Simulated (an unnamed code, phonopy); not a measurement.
# Grüneisen parameters and expansion of ZrB2 (P6/mmm), part 2 of 3

Wanted: mode Grüneisen parameters of ZrB2 and a free-energy fit over volumes.

unnamed code; DFT LDA, scalar-relativistic, plane waves, PAW; PAW set soft_1.

So far, highest frequency (cm⁻¹): step 6 (phonons, V/V0 1) 802.

## 10. Phonons, V/V0 0.985

Input file input.yaml:

```yaml
crystal:
  lattice:
    - [3.1177804629, 0.0, 0.0]
    - [-1.5588902314, 2.7000770843, 0.0]
    - [0.0, 0.0, 3.4702770593]
  atoms:
    - { symbol: Zr, position: [0.0, 0.0, 0.0] }
    - { symbol: B, position: [0.3333333333, 0.6666666667, 0.5] }
    - { symbol: B, position: [0.6666666667, 0.3333333333, 0.5] }
kpoints:
  mp_grid: { grid: [15, 15, 12] }
hamiltonian:
  xc: lda
  pseudopotentials: { kind: paw, paw: { folder: soft_1 }, xc_functional: pbe }
scf:
  occupations: { method: methfessel_paxton, width: 0.2 }
  lower_state_search: "off"
output:
  eigenvalues: true
phonons:
  method: dfpt
  qmesh: [3, 3, 4]
  temperatures: { t_max: 1000, t_step: 50 }
  qpath:
    path:
      - [[0.0, 0.0, 0.0], [0.5, 0.0, 0.0], [0.33333333, 0.33333333, 0.0], [0.0, 0.0, 0.0], [0.0, 0.0, 0.5], [0.5, 0.0, 0.5], [0.33333333, 0.33333333, 0.5], [0.0, 0.0, 0.5]]
      - [[0.5, 0.0, 0.5], [0.5, 0.0, 0.0]]
      - [[0.33333333, 0.33333333, 0.0], [0.33333333, 0.33333333, 0.5]]
    npoints: 10
```

On the command line:

```sh
$ dft run input.yaml --threads 18 --pin off --max-ram 92160MiB --backend cuda --events-out ev --progress --plain --runs-dir out --max-vram 78GiB
```

Run time: 9.3 s. Hardware: 1 × NVIDIA GB200 with 18 threads of Arm Neoverse V2, shared host; peak memory 1.7 GiB.

No mode is imaginary beyond numerical noise at the solved wavevectors. The highest zone-centre mode (no LO–TO term) moved by +2.2 % for a volume change of -1.5 %.

## 11. Relaxing at fixed volume, V/V0 1.03

input.yaml, the sections that differ from step 10:

```yaml
crystal:
  lattice:
    - [3.1637035049, 0.0, 0.0]
    - [-1.5818517525, 2.7398476053, 0.0]
    - [0.0, 0.0, 3.524233335]
  atoms:
    - { symbol: Zr, position: [0.0, 0.0, 0.0] }
    - { symbol: B, position: [0.3333333333, 0.6666666667, 0.5] }
    - { symbol: B, position: [0.6666666667, 0.3333333333, 0.5] }
output:
  forces: true
  stress: true
  eigenvalues: true
relax:
  adjacent_minimum: "off"
  f_tol: 0.001
  max_steps: 60
  cell: { stress_tol: 0.01, fix: [volume] }
# kpoints, hamiltonian, scf: as in step 10
# phonons: removed
```

It took 5.4 s on 1 × NVIDIA GB200 with 18 threads; peak memory 1.1 GiB; 26 s of CPU time.

Relaxation path:

```
step  energy less that of the first step (eV)  largest force component (eV/Å)  pressure (GPa)  volume (Å³)
   1                                   0.0000                          0.0000           -7.30        30.55
   2                                  -0.0001                          0.0000           -7.26        30.55
   3                                  -0.0001                          0.0000           -7.27        30.55
  4*                                  -0.0001                          0.0000           -7.27        30.55
```

Relaxation steps marked * repeat the geometry before them on a plane-wave basis chosen anew for their cell, so energy and pressure can jump there.

The run keeps the 24 symmetry operations that it works with, so distortions that break them were not tested.

```
conventional cell, symmetrised  before  after  change
                         a (Å)   3.164  3.162  -0.1 %
                         b (Å)   3.164  3.162  -0.1 %
                         c (Å)   3.524  3.528  +0.1 %
              volume (Å³/atom)   10.18  10.18  +0.0 %
```

The relaxed structure:

```xyz
3
Lattice="3.1619 0.0000 0.0000 -1.5810 2.7383 0.0000 0.0000 0.0000 3.5282" Properties=species:S:1:pos:R:3 pbc="T T T"
Zr    0.0000    0.0000    0.0000
B     0.0000    1.8255    1.7641
B     1.5810    0.9128    1.7641
```

The cell grew by 0.0 % in volume.

## 12. Lattice dynamics at this volume, V/V0 1.03

The same q-mesh and k-mesh are kept at every volume, so that much of their error can cancel in the differences.

input.yaml, the sections that differ from step 11:

```yaml
crystal:
  lattice:
    - [3.1619100831, 0.0, 0.0]
    - [-1.5809550416, 2.7382944565, 0.0]
    - [0.0, 0.0, 3.5282323287]
  atoms:
    - { symbol: Zr, position: [0.0, 0.0, 0.0] }
    - { symbol: B, position: [0.3333333333, 0.6666666667, 0.5] }
    - { symbol: B, position: [0.6666666667, 0.3333333333, 0.5] }
output:
  eigenvalues: true
phonons:
  method: dfpt
  qmesh: [3, 3, 4]
  temperatures: { t_max: 1000, t_step: 50 }
  qpath:
    path:
      - [[0.0, 0.0, 0.0], [0.5, 0.0, 0.0], [0.33333333, 0.33333333, 0.0], [0.0, 0.0, 0.0], [0.0, 0.0, 0.5], [0.5, 0.0, 0.5], [0.33333333, 0.33333333, 0.5], [0.0, 0.0, 0.5]]
      - [[0.5, 0.0, 0.5], [0.5, 0.0, 0.0]]
      - [[0.33333333, 0.33333333, 0.0], [0.33333333, 0.33333333, 0.5]]
    npoints: 10
# kpoints, hamiltonian, scf: as in step 11
# relax: removed
```

Elapsed: 9.1 s, on 1 × NVIDIA GB200 with 18 threads; peak memory 1.8 GiB; 30 s of CPU time.

No mode is imaginary beyond numerical noise at the solved wavevectors. The highest zone-centre mode (no LO–TO term) moved by -4.2 % for a volume change of +3.0 %.

## 13. Relaxing at fixed volume, V/V0 0.97

The cell differs from the one that the last finished run ended in (a 3.162 → 3.101 Å, b 3.162 → 3.101 Å, c 3.528 → 3.454 Å).

input.yaml, the sections that differ from step 12:

```yaml
crystal:
  lattice:
    - [3.1010393619, 0.0, 0.0]
    - [-1.550519681, 2.6855788655, 0.0]
    - [0.0, 0.0, 3.4544281015]
  atoms:
    - { symbol: Zr, position: [0.0, 0.0, 0.0] }
    - { symbol: B, position: [0.3333333333, 0.6666666667, 0.5] }
    - { symbol: B, position: [0.6666666667, 0.3333333333, 0.5] }
output:
  forces: true
  stress: true
  eigenvalues: true
relax:
  adjacent_minimum: "off"
  f_tol: 0.001
  max_steps: 60
  cell: { stress_tol: 0.01, fix: [volume] }
# kpoints, hamiltonian, scf: as in step 12
# phonons: removed
```

The job ended after 5.3 s (1 × NVIDIA GB200 with 18 threads; peak memory 1.1 GiB).

Relaxation path:

```
step  energy less that of the first step (eV)  largest force component (eV/Å)  pressure (GPa)  volume (Å³)
   1                                   0.0000                          0.0000            8.44        28.77
   2                                   0.0000                          0.0000            8.42        28.77
   3                                  -0.0001                          0.0000            8.42        28.77
  4*                                  -0.0001                          0.0000            8.42        28.77
```

Relaxation steps marked * repeat the geometry before them on a plane-wave basis chosen anew for their cell, so energy and pressure can jump there.

The run keeps the 24 symmetry operations that it works with, so distortions that break them were not tested.

```
conventional cell, symmetrised  before  after  change
                         a (Å)   3.101  3.103  +0.1 %
                         b (Å)   3.101  3.103  +0.1 %
                         c (Å)   3.454  3.451  -0.1 %
              volume (Å³/atom)    9.59   9.59  -0.0 %
```

Final coordinates:

```xyz
3
Lattice="3.1026 0.0000 0.0000 -1.5513 2.6870 0.0000 0.0000 0.0000 3.4509" Properties=species:S:1:pos:R:3 pbc="T T T"
Zr    0.0000    0.0000    0.0000
B     0.0000    1.7913    1.7254
B     1.5513    0.8957    1.7254
```

The cell shrank by 0.0 % in volume.

## 14. Phonons, V/V0 0.97

input.yaml, the sections that differ from step 13:

```yaml
crystal:
  lattice:
    - [3.1026352558, 0.0, 0.0]
    - [-1.5513176279, 2.6869609502, 0.0]
    - [0.0, 0.0, 3.4508753262]
  atoms:
    - { symbol: Zr, position: [0.0, 0.0, 0.0] }
    - { symbol: B, position: [0.3333333333, 0.6666666667, 0.5] }
    - { symbol: B, position: [0.6666666667, 0.3333333333, 0.5] }
output:
  eigenvalues: true
phonons:
  method: dfpt
  qmesh: [3, 3, 4]
  temperatures: { t_max: 1000, t_step: 50 }
  qpath:
    path:
      - [[0.0, 0.0, 0.0], [0.5, 0.0, 0.0], [0.33333333, 0.33333333, 0.0], [0.0, 0.0, 0.0], [0.0, 0.0, 0.5], [0.5, 0.0, 0.5], [0.33333333, 0.33333333, 0.5], [0.0, 0.0, 0.5]]
      - [[0.5, 0.0, 0.5], [0.5, 0.0, 0.0]]
      - [[0.33333333, 0.33333333, 0.0], [0.33333333, 0.33333333, 0.5]]
    npoints: 10
# kpoints, hamiltonian, scf: as in step 13
# relax: removed
```

Run time: 10 s. Hardware: 1 × NVIDIA GB200 with 18 threads; peak memory 1.7 GiB.

No mode is imaginary beyond numerical noise at the solved wavevectors. The highest zone-centre mode (no LO–TO term) moved by +4.4 % for a volume change of -3.0 %.

## 15. Relaxing at fixed volume, V/V0 1.05

The cell differs from the one that the last finished run ended in (a 3.103 → 3.184 Å, b 3.103 → 3.184 Å, c 3.451 → 3.547 Å).

input.yaml, the sections that differ from step 14:

```yaml
crystal:
  lattice:
    - [3.1840494242, 0.0, 0.0]
    - [-1.5920247121, 2.7574676883, 0.0]
    - [0.0, 0.0, 3.5468978378]
  atoms:
    - { symbol: Zr, position: [0.0, 0.0, 0.0] }
    - { symbol: B, position: [0.3333333333, 0.6666666667, 0.5] }
    - { symbol: B, position: [0.6666666667, 0.3333333333, 0.5] }
output:
  forces: true
  stress: true
  eigenvalues: true
relax:
  adjacent_minimum: "off"
  f_tol: 0.001
  max_steps: 60
  cell: { stress_tol: 0.01, fix: [volume] }
# kpoints, hamiltonian, scf: as in step 14
# phonons: removed
```

Wall time 5.6 s (1 × NVIDIA GB200 with 18 threads); peak memory 1 GiB.

## 16. Lattice dynamics at this volume, V/V0 1.05

input.yaml, the sections that differ from step 15:

```yaml
crystal:
  lattice:
    - [3.1809224097, 0.0, 0.0]
    - [-1.5904612049, 2.7547596143, 0.0]
    - [0.0, 0.0, 3.5538748408]
  atoms:
    - { symbol: Zr, position: [0.0, 0.0, 0.0] }
    - { symbol: B, position: [0.3333333333, 0.6666666667, 0.5] }
    - { symbol: B, position: [0.6666666667, 0.3333333333, 0.5] }
output:
  eigenvalues: true
phonons:
  method: dfpt
  qmesh: [3, 3, 4]
  temperatures: { t_max: 1000, t_step: 50 }
  qpath:
    path:
      - [[0.0, 0.0, 0.0], [0.5, 0.0, 0.0], [0.33333333, 0.33333333, 0.0], [0.0, 0.0, 0.0], [0.0, 0.0, 0.5], [0.5, 0.0, 0.5], [0.33333333, 0.33333333, 0.5], [0.0, 0.0, 0.5]]
      - [[0.5, 0.0, 0.5], [0.5, 0.0, 0.0]]
      - [[0.33333333, 0.33333333, 0.0], [0.33333333, 0.33333333, 0.5]]
    npoints: 10
# kpoints, hamiltonian, scf: as in step 15
# relax: removed
```

The job ended after 9.4 s (1 × NVIDIA GB200 with 18 threads; peak memory 1.7 GiB).

No LO-TO term. The phonon branches at the labelled points (cm⁻¹):

```
    point  branch 1  branch 2  branch 3  branch 4  branch 5  branch 6  branch 7  branch 8  branch 9
        Γ         0         0         0       437       437       444       551       742       742
  halfway       163       165       222       460       469       520       542       702       748
        M       219       223       270       505       506       525       650       664       712
  halfway       228       231       265       510       525       541       634       687       688
        K       234       252       252       520       520       621       622       622       704
  halfway       181       185       235       476       477       538       539       701       740
        Γ         0         0         0       437       437       444       551       742       742
  halfway       138       138       171       418       418       464       588       746       746
        A       203       203       225       392       392       474       608       746       746
  halfway       214       221       222       452       497       509       598       712       737
        L       218       238       244       503       526       580       633       677       701
  halfway       221       242       246       534       540       573       630       677       683
        H       224       247       247       553       553       614       623       623       688
  halfway       214       226       227       476       504       528       594       706       729
        A       203       203       225       392       392       474       608       746       746
jump to L       218       238       244       503       526       580       633       677       701
  halfway       222       228       255       503       516       550       646       663       707
        M       219       223       270       505       506       525       650       664       712
jump to K       234       252       252       520       520       621       622       622       704
  halfway       225       250       250       532       532       617       624       624       693
        H       224       247       247       553       553       614       623       623       688
```

No mode is imaginary beyond numerical noise at the solved wavevectors. The highest zone-centre mode (no LO–TO term) moved by -6.9 % for a volume change of +5.0 %.

## 17. How the modes move with volume

This step: DFT LDA, scalar-relativistic, plane waves, PAW; PAW set soft_1 (phonopy 4.10.0).

This step gave:

* share of modes with a negative Grüneisen parameter: 0

Mean Grüneisen, by row:

```
T (K)  heat-capacity-weighted mean  root mean square
   50                        1.335             1.346
  100                        1.375             1.384
  200                        1.346             1.358
  300                        1.334             1.348
  500                         1.33             1.344
  800                        1.329             1.344
```

Mean mode Grueneisen parameter against wavenumber:

```
wavenumber (cm⁻¹)  mean mode Grueneisen parameter
               13                               -
               40                            1.26
               94                            1.21
              120                            1.17
              174                            1.28
              201                            1.33
              227                            1.47
              281                             1.4
              308                               -
              334                               -
              388                               -
              415                            1.31
              468                            1.27
              495                             1.3
              522                            1.28
              575                            1.15
              602                            1.08
              628                             1.1
              682                            1.41
              709                             1.3
              762                            1.47
              789                            1.37
```

Volume series, by row:

```
 V/V0  V (Å³/atom)  pressure (GPa)  E - E0 (meV/atom)  gap (eV)  zero-point energy (meV/atom)  lowest on the path (cm⁻¹)  highest at Gamma without the LO-TO term (cm⁻¹)
 0.97         9.59           8.424              7.603         0                         96.15                          0                                           831.6
0.985        9.738           4.054              1.852         0                         94.26                          0                                           813.9
    1        9.886          -0.004                  0         0                         92.41                          0                                           796.6
1.015        10.03          -3.773              1.767         0                         90.59                          0                                           779.7
 1.03        10.18          -7.273              6.899         0                         88.82                          0                                           763.2
 1.05        10.38          -11.56              18.56         0                          86.5                          0                                           741.8
```

The optical frequency at Gamma without the LO-TO term by V/V0:

```
  V/V0  mode 4 (cm⁻¹)  mode 6 (cm⁻¹)  mode 7 (cm⁻¹)  mode 8 (cm⁻¹)
0.9700            487            516            604            832
0.9850            477            502            594            814
1.0000            468            488            584            797
1.0150            458            474            574            780
1.0300            449            461            564            763
1.0500            437            443            551            742
```

Grüneisen at points, by row:

```
point  branch  frequency (cm⁻¹)  mode Grüneisen parameter
    Γ       4             467.7                      1.36
    Γ       6             487.9                      1.88
    Γ       7             583.7                      1.15
    Γ       8             796.6                      1.43
    M       1             233.9                      1.32
    M       2               242                       1.6
    M       3             290.4                      1.46
    M       4             527.8                      0.89
    M       5               541                      1.34
    M       6             557.8                      1.21
    M       7             711.6                       1.8
    M       8             715.7                      1.49
    M       9             746.5                      0.96
    K       1             254.3                       1.6
    K       2             270.2                      1.35
    K       4             553.1                      1.25
    K       6               643                       0.7
    K       7             666.1                      1.37
    K       9             765.5                      1.68
    A       1             218.7                      1.48
    A       3             246.5                      1.83
    A       4             418.8                      1.32
    A       6             512.1                      1.55
    A       7             637.4                      0.95
    A       8             800.3                      1.42
    L       1             237.1                      1.68
    L       2             254.1                      1.31
    L       3             258.4                      1.11
    L       4               526                      0.89
    L       5             561.9                      1.34
    L       6             610.4                      1.03
    L       7             686.3                      1.61
    L       8             734.4                      0.95
    L       9             738.1                       1.7
    H       1             243.2                      1.62
    H       2             263.7                      1.29
    H       4             585.8                      1.15
    H       6               635                      0.68
    H       7             667.8                      1.39
    H       9             749.7                       1.7
```

(Part 2 of 3 ends here.)

[Logs are printed without paths, hosts, clocks, repeated set-up lines and the standing remarks that a program may print on its own settings, such as how far it seeks lower states.]

[Hosts, paths, dates, database ids (printed as entryN), source tags and the programs' standing remarks are cut or masked in the printed files.]

[A step with changed settings may run another functional than the one named; its input shows which.]

[Of the runs on displaced cells, only some may be shown.]
